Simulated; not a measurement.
# 1T-SnF2 monolayer in a perpendicular field, part 3 of 3

Wanted: the out-of-plane response of the 1T-SnF2 monolayer. A positive field points along +c.

Plane-wave DFT, RPBE-D3(BJ), built-in PAW (the session's first sound run).

So far. Step 8 (Atoms held, field -0.25 V/Å): The dipole is -0.0476 e·Å, and the gap 2.405 eV. Step 9 (Response, atoms held): The induced dipole is that of a conductor 2.82 Å thick.

### 10. With spin-orbit coupling, k-mesh 12×12×1

This step: plane-wave DFT, PBE, fully relativistic PAW with spin-orbit coupling.

Heavy atoms split their bands by spin-orbit coupling, so this run uses fully relativistic files and two-component states.

Contents of input.yaml:

```yaml
crystal:
  lattice:
    - [3.7577731082, 0.0, 0.0]
    - [-1.8788865541, 3.2543269734, 0.0]
    - [0.0, 0.0, 20.1818482313]
  atoms:
    - { symbol: F, position: [0.6666666667, 0.3333333333, 0.445945282] }
    - { symbol: Sn, position: [0.0, 0.0, 0.5] }
    - { symbol: F, position: [0.3333333333, 0.6666666667, 0.554054718] }
kpoints:
  mp_grid: { grid: [12, 12, 1] }
  band_path: { path: [[0, 0, 0], [0.12, 0, 0]], npoints: 24 }
hamiltonian:
  xc: pbe
  pseudopotentials: { kind: paw_fr }
magnetization:
  noncollinear: true
  spin_orbit: true
scf:
  occupations: { method: fermi_dirac, width: 0.05 }
  convergence: { dr2_threshold: 1.0e-09 }
efield:
  axis: 3
  dipole_correction: true
  ramp_position: 0.97
  ramp_width: 0.06
  amplitude: 0
output:
  write_potential: true
  write_density: true
  volumetric_format: npy
```

Started as:

```console
$ dft run input.yaml --threads 2 --pin off --max-ram 3072MiB --backend cpu --events-out ev --progress --plain --runs-dir out
```

Numbers of over 12 decimals in the logs are rounded to 6 here.

What it wrote:

```text
[...]
non-collinear run that drives no moment, with spin-orbit: no starting moment large enough to seed its density (crystal.atoms[].spin), no starting occupations that ask for one, no magnetisation constraint and no magnetic field, so the semilocal B_xc is pinned to zero
Crystal: 3 atoms, lattice volume = 246.804 Å³
Basis set: ecut = 420 eV, 4855 PW (Γ)
Bands: 36, of which v1, the nominal top of the filled ones, is band 28 counted from 1 (27 counted from 0)
Symmetry: 6 space group operations + 6 with time reversal
k-points: 19 of 144 (time reversal used)
Projection manifold: j_resolved (fully-relativistic pseudo-atomic orbitals)
[...]
SCF iter   1: F=—  HF=-7645.656779 eV  |F-HF|=—  |Δ(HF+E_count)|=         —  Δρ=5.02e-2  dr2=6.42e0  dr2_m=0.00e0 (ungated)  ethr=3.10e-3  |M|=0.00e0 ∫|m|=0.00e0 μB  |m|>n=0.0e0 m-floor=0.0e0 τ_xc=0.0e0  β_m=0.30  p=0.000 e·Å  D=7.87e-14 V/Å  ΔV_dip=-0.00 eV  dr2_dipole=9.86e-11  V_vac-E_F(+/−)=5.82/5.82 eV  ⟨swp⟩=12.4  Hψ=4289  notcnv=0  defer=1
[...]
SCF iter  10: F=-7643.718680 eV  HF=-7643.718680 eV  |F-HF|=2.44e-10  |Δ(HF+E_count)|=   1.14e-9  Δρ=3.95e-7  dr2=3.02e-10  dr2_m=0.00e0 (ungated)  ethr=3.57e-12  |M|=0.00e0 ∫|m|=0.00e0 μB  |m|>n=0.0e0 m-floor=0.0e0 τ_xc=0.0e0  p=0.000 e·Å  D=8.98e-7 V/Å  ΔV_dip=-0.00 eV  dr2_dipole=6.06e-12  V_vac-E_F(+/−)=5.12/5.12 eV  ⟨swp⟩=2.6  Hψ=1327  notcnv=0
SCF 1 converged in 10 iterations: F = -7643.718680 eV  dr2 = 3.02e-10
[...]
SCF converged after 10 iterations
Magnetization: |M| = 0.0000 μB,  M = (+0.0000, +0.0000, +0.0000) μB
Absolute magnetization: 0.0000 μB (∫|m|)
  site 0: m = (+0.0000, +0.0000, +0.0000) μB, |m| = 0.0000 μB  (R = 1.00 Å)
  site 1: m = (+0.0000, +0.0000, +0.0000) μB, |m| = 0.0000 μB  (R = 1.00 Å)
  site 2: m = (+0.0000, +0.0000, +0.0000) μB, |m| = 0.0000 μB  (R = 1.00 Å)
Free energy (F): -7643.718680 eV
[...]
Internal energy: -7643.718680 eV  (E = F + TS)
E sigma→0 (E₀):  -7643.718680 eV
Fermi energy:    -2.643974 eV
Dipole field:    D = -0.000002 V/Å  (p = -0.000003 e·Å, saw-weighted, corrected)
Work function:   Φ+ = 5.1160 eV   Φ− = 5.1160 eV
[...]
--- Band table (eV; the first three rows and the last of 19) ---
  k-point 0: bands = [... 24 lower, -7.0281, -7.0281, -5.8227, -5.8227, -1.5165, -1.5165, 2.0590, 2.0590, ... 4 higher]
  k-point 1: bands = [... 24 lower, -7.0067, -7.0067, -5.6816, -5.6816, -1.3827, -1.3827, 2.0414, 2.0414, ... 4 higher]
  k-point 2: bands = [... 24 lower, -6.9798, -6.9798, -5.3308, -5.3308, -1.0250, -1.0250, 1.5900, 1.5900, ... 4 higher]
  k-point 18: bands = [... 24 lower, -7.0196, -7.0196, -3.8435, -3.8435, 0.6818, 0.6818, 1.1668, 1.1668, ... 4 higher]
```

Run time: 2.3 min. Hardware: 2 threads of Arm Neoverse N1, shared host; peak memory 0.93 GiB; 2.6 min of CPU time.

Numbers from this step:

* gap on the k-mesh: 2.327 eV
* dipole along the normal: -2.84e-6 e·Å
* gap along the path: 4.029 eV
* smallest direct gap along the path: 4.298 eV
* ionisation energy, upper face: 6.315 eV
* electron affinity, upper face: 3.989 eV
* gap, the smaller of path and mesh: 2.327 eV

The electronic bands at the labelled points (eV, zero at the Fermi level of the run, which the smearing sets inside the gap):

```tsv
point	band 25	band 26	band 27	band 28	band 29	band 30	band 31	band 32
Γ	-4.38	-4.38	-3.18	-3.18	1.13	1.13	4.70	4.70
halfway	-4.37	-4.37	-3.10	-3.10	1.20	1.20	4.71	4.71
end	-4.35	-4.35	-2.90	-2.90	1.40	1.40	4.55	4.55
```

The gap is 2.33 eV, with the valence edge 6.32 eV and the conduction edge 3.99 eV under the upper vacuum level.

### 11. With spin-orbit coupling, k-mesh 12×12×1, field -0.2 V/Å

The same in a field along the normal.

input.yaml, as its differences from that of step 10:

```diff
@@ -26,3 +26,3 @@
   ramp_width: 0.06
-  amplitude: 0
+  amplitude: -0.2
 output:
```

What it wrote:

```text
[...]
Crystal: 3 atoms, lattice volume = 246.804 Å³
Basis set: ecut = 420 eV, 4855 PW (Γ)
Bands: 36, of which v1, the nominal top of the filled ones, is band 28 counted from 1 (27 counted from 0)
Symmetry: 6 space group operations + 6 with time reversal
k-points: 19 of 144 (time reversal used)
[...]
k-point 1: bands = [... 24 lower, -7.0103, -7.0080, -5.6824, -5.6810, -1.3867, -1.3857, 1.5744, 1.5904, ... 4 higher]
  k-point 2: bands = [... 24 lower, -6.9825, -6.9794, -5.3323, -5.3306, -1.0301, -1.0273, 1.5304, 1.5861, ... 4 higher]
  k-point 18: bands = [... 24 lower, -7.0081, -6.9959, -3.8448, -3.8446, 0.6800, 0.6804, 1.1642, 1.1661, ... 4 higher]
[key lines of the parts left out:]
SCF converged after 10 iterations
Magnetization: |M| = 0.0000 μB,  M = (+0.0000, +0.0000, +0.0000) μB
Free energy (F): -7643.722477 eV
Fermi energy:    -2.646297 eV
Dipole field:    D = -0.027836 V/Å  (p = -0.037966 e·Å, saw-weighted, corrected)
```

Wall time 1.9 min (2 threads); peak memory 0.93 GiB.

This step gave:

* gap on the k-mesh: 2.325 eV
* dipole along the normal: -0.03797 e·Å
* gap along the path: 4.025 eV
* smallest direct gap along the path: 4.293 eV
* gap, the smaller of path and mesh: 2.325 eV

The dipole is -0.0380 e·Å, and the gap 2.325 eV.

### 12. The same run with other settings

This step: plane-wave DFT, RPBE-D3(BJ), built-in PAW, but for the change named below.

A run with a changed input: it repeats the earlier run at 0.03 V/Å with hamiltonian.dispersion from d3bj to d4 and scf.mixing.preconditioner to local_kerker.

input.yaml, the sections that differ from step 11:

```yaml
kpoints:
  mp_grid: { grid: [18, 18, 1] }
  band_path:
    path: [[0, 0, 0], [0.5, 0, 0], [0.33333333, 0.33333333, 0], [0, 0, 0]]
    npoints: 16
hamiltonian:
  xc: rpbe
  dispersion: d4
scf:
  occupations: { method: fermi_dirac, width: 0.05 }
  convergence: { dr2_threshold: 1.0e-10 }
  mixing: { preconditioner: local_kerker }
efield:
  axis: 3
  dipole_correction: true
  ramp_position: 0.97
  ramp_width: 0.06
  amplitude: 0.03
# crystal, output: as in step 11
# magnetization: removed
```

What it wrote:

```text
[...]
Crystal: 3 atoms, lattice volume = 246.804 Å³
Basis set: ecut = 420 eV, 4855 PW (Γ)
Bands: 18, of which v1, the nominal top of the filled ones, is band 14 counted from 1 (13 counted from 0)
Symmetry: 6 space group operations
k-points: 37 of 324 (time reversal used)
[...]
SCF iter   1: F=—  HF=-7657.047507 eV  |F-HF|=—  |Δ(HF+E_count)|=         —  Δρ=5.12e-2  dr2=6.65e0  ethr=3.10e-3  p=0.007 e·Å  D=5.17e-3 V/Å  ΔV_dip=-0.10 eV  dr2_dipole=5.39e-6  V_vac-E_F(+/−)=5.87/5.43 eV  ⟨swp⟩=6.7  Hψ=3594  notcnv=0
[...]
SCF iter  13: F=-7655.070558 eV  HF=-7655.070558 eV  |F-HF|=1.26e-10  |Δ(HF+E_count)|=   1.19e-9  Δρ=2.39e-7  dr2=5.28e-11  ethr=1.00e-12  p=0.006 e·Å  D=4.19e-3 V/Å  ΔV_dip=-0.08 eV  dr2_dipole=2.64e-15  V_vac-E_F(+/−)=5.13/4.67 eV  ⟨swp⟩=3.6  Hψ=2780  notcnv=0
WARN: dispersion: an atom stands within reach of a switch of its C6 between two reference coordination numbers of its element: through that C6 alone, e_disp changes by 0.025 eV or more while the distances to its neighbours run over a stretch of 0.05 Å that contains this geometry (sites counted from 0 in the run's list of atoms or, in a supercell that it derives, in that cell's: here a list of 3) — site 1 (Sn): coordination number 3.481 (about 2.99 to 3.97 with every neighbour 0.05 Å farther or nearer), switch near 3.238 between the references 3.705 (weight 0.94) and 2.770 (weight 0.06), e_disp changing by some 0.07 eV. [rest of the remark cut]
SCF 1 converged in 13 iterations: F = -7655.070558 eV  dr2 = 5.28e-11
[...]
SCF converged after 13 iterations
Stability not checked: this state was not tested for a lower state beside it, because the mixer in use, unlike msr1, does not test its closes by its own steps (another_mixer; see scf.mixing.algorithm and scf.lower_state_search)
Free energy (F): -7655.070558 eV
[...]
Internal energy: -7655.070558 eV  (E = F + TS)
E sigma→0 (E₀):  -7655.070558 eV
Fermi energy:    -2.435306 eV
Dipole field:    D = 0.004187 V/Å  (p = 0.005711 e·Å, saw-weighted, corrected)
Work function:   not extracted (applied field tilts the vacuum); planar V_es + V_field profile in the machine report
[...]
--- Band table (eV; the first three rows and the last of 37) ---
  k-point 0: bands = [... 10 lower, -7.3218, -7.3218, -6.8821, -5.6556, -1.2680, 1.9638, 2.3916, 2.6877]
  k-point 1: bands = [... 10 lower, -7.2956, -7.2702, -6.8716, -5.5910, -1.2082, 1.9862, 2.4305, 2.7012]
  k-point 2: bands = [... 10 lower, -7.2905, -7.2130, -6.8511, -5.4143, -1.0373, 2.0046, 2.5068, 2.6284]
  k-point 36: bands = [... 10 lower, -7.7482, -6.8835, -6.8761, -3.6770, 1.2551, 1.2552, 1.2762, 5.6673]
```

Run time: 50 s. Hardware: 2 threads; peak memory 0.49 GiB; 55 s of CPU time.

Numbers from this step:

```
gap on the k-mesh                  : 2.409 eV
dipole along the normal            : 0.005711 e·Å
gap along the path                 : 2.409 eV
smallest direct gap along the path : 3.705 eV
gap, the smaller of path and mesh  : 2.409 eV
```

Electronic bands along the path, in eV, zero at the Fermi level of the run, which the smearing sets inside the gap:

```tsv
point	band 11	band 12	band 13	band 14	band 15	band 16	band 17	band 18
Γ	-4.89	-4.89	-4.45	-3.22	1.17	4.40	4.83	5.12
halfway	-4.86	-4.69	-4.39	-2.30	2.11	3.67	5.32	5.62
M	-4.81	-4.65	-4.43	-1.51	2.19	3.75	5.71	6.94
halfway	-5.08	-4.54	-4.41	-1.38	2.65	3.76	4.86	7.28
K	-5.31	-4.45	-4.44	-1.24	3.69	3.69	3.71	8.10
halfway	-4.91	-4.68	-4.39	-2.08	2.42	3.46	5.36	5.59
Γ	-4.89	-4.89	-4.45	-3.22	1.17	4.40	4.83	5.12
```

```tsv
quantity	this run	earlier run	difference
dipole along the normal (e·Å)	0.005711	0.005710	7.5e-7
gap along the path (eV)	2.409	2.409	0
smallest direct gap along the path (eV)	3.705	3.705	3.0e-6
gap on the k-mesh (eV)	2.409	2.409	-2.8e-7
```

Nothing in the table moves by 0.01 in its unit (for the dipole 0.5 % and 5e-5 e·Å). The run took 13 SCF cycles against 11.

The path shows an indirect gap of 2.41 eV (valence top at K, conduction bottom at Γ). The least direct gap is 3.70 eV.

### 13. The same run with other settings

This step: plane-wave DFT, RPBE-D3(BJ), built-in PAW.

Another changed input: it repeats the earlier run at 0.03 V/Å with efield.dipole_correction from true to false.

input.yaml, as its differences from that of step 12:

```diff
@@ -16,3 +16,3 @@
   xc: rpbe
-  dispersion: d4
+  dispersion: d3bj
 scf:
@@ -20,6 +20,5 @@
   convergence: { dr2_threshold: 1.0e-10 }
-  mixing: { preconditioner: local_kerker }
 efield:
   axis: 3
-  dipole_correction: true
+  dipole_correction: false
   ramp_position: 0.97
```

What it wrote:

```text
[...]
Crystal: 3 atoms, lattice volume = 246.804 Å³
Basis set: ecut = 420 eV, 4855 PW (Γ)
Bands: 18, of which v1, the nominal top of the filled ones, is band 14 counted from 1 (13 counted from 0)
Symmetry: 6 space group operations
k-points: 37 of 324 (time reversal used)
[...]
SCF iter   1: F=—  HF=-7655.592672 eV  |F-HF|=—  |Δ(HF+E_count)|=         —  Δρ=3.78e-3  dr2=3.56e-2  ethr=1.77e-3  p=0.000 e·Å  V_vac-E_F(+/−)=5.21/4.66 eV  ⟨swp⟩=6.5  Hψ=3681  notcnv=0
[...]
SCF iter  10: F=-7655.586297 eV  HF=-7655.586297 eV  |F-HF|=2.00e-11  |Δ(HF+E_count)|=   2.19e-9  Δρ=5.51e-8  dr2=4.80e-12  ethr=1.00e-12  p=0.007 e·Å  V_vac-E_F(+/−)=5.17/4.63 eV  ⟨swp⟩=4.9  Hψ=2160  notcnv=0
SCF 1 converged in 10 iterations: F = -7655.586297 eV  dr2 = 4.80e-12
[...]
SCF converged after 10 iterations
Free energy (F): -7655.586297 eV
[...]
Internal energy: -7655.586297 eV  (E = F + TS)
E sigma→0 (E₀):  -7655.586297 eV
Fermi energy:    -2.435326 eV
Dipole field:    D = 0.004866 V/Å  (p = 0.006637 e·Å, saw-weighted)
Work function:   not extracted (applied field tilts the vacuum); planar V_es + V_field profile in the machine report
[...]
--- Band table (eV; the first three rows and the last of 37) ---
  k-point 0: bands = [... 10 lower, -7.3216, -7.3216, -6.8821, -5.6556, -1.2681, 1.9571, 2.3958, 2.6830]
  k-point 1: bands = [... 10 lower, -7.2955, -7.2701, -6.8716, -5.5910, -1.2083, 1.9800, 2.4335, 2.6980]
  k-point 2: bands = [... 10 lower, -7.2905, -7.2130, -6.8511, -5.4143, -1.0373, 2.0011, 2.4983, 2.6379]
  k-point 36: bands = [... 10 lower, -7.7482, -6.8841, -6.8755, -3.6770, 1.2551, 1.2551, 1.2762, 5.6619]
```

The job ended after 40 s (2 threads; peak memory 0.5 GiB; 49 s of CPU time).

```tsv
quantity	this run	earlier run	difference
dipole along the normal (e·Å)	0.006637	0.005710	9.3e-4
gap along the path (eV)	2.409	2.409	-2.0e-5
smallest direct gap along the path (eV)	3.705	3.705	-1.0e-6
gap on the k-mesh (eV)	2.409	2.409	-2.0e-5
```

With the dipole correction off, the periodic images add a field of their own to the typed one.

What moves beyond 0.01 in its unit (for the dipole 0.5 % and 5e-5 e·Å): dipole along the normal (+0.000927 e·Å).

These numbers are not those of the isolated slab.

### 14. What came out

| Item | Value |
| --- | --- |
| gap without field | 2.41 eV |
| ionisation energy, upper face | 6.15 eV |
| electron affinity, upper face | 3.74 eV |
| equivalent conductor thickness, atoms held | 2.82 Å |

In words: The induced dipole equals that of a perfect conductor 2.82 Å thick, while the outer atoms lie 2.18 Å apart; an out-of-plane ε follows only once a thickness t is chosen, by 1 − 1/ε = 2.82 Å / t. The gap stays within 0.01 eV of 2.41 eV over the fields run, up to 0.25 V/Å in size. Semilocal functionals give gaps that are too small, and excitons are not included. The field series itself is without spin-orbit coupling. RPBE with D3(BJ) overbinds, and the relaxed cell is some per cent too small. With this functional, D3(BJ) tends to leave the relaxed cell short of measured lattice constants, by some per cent.

[Logs are printed without paths, hosts, clocks, repeated set-up lines and the standing remarks that a program may print on its own settings, such as how far it seeks lower states.]

[Hosts, paths, dates, database ids (printed as entryN), source tags and the programs' standing remarks are cut or masked in the printed files.]

[Maps of the electrostatic potential energy from the program leave out the sawtooth potential of an applied field or a dipole correction, so their vacuum need not be flat; planar profiles and work functions include it.]
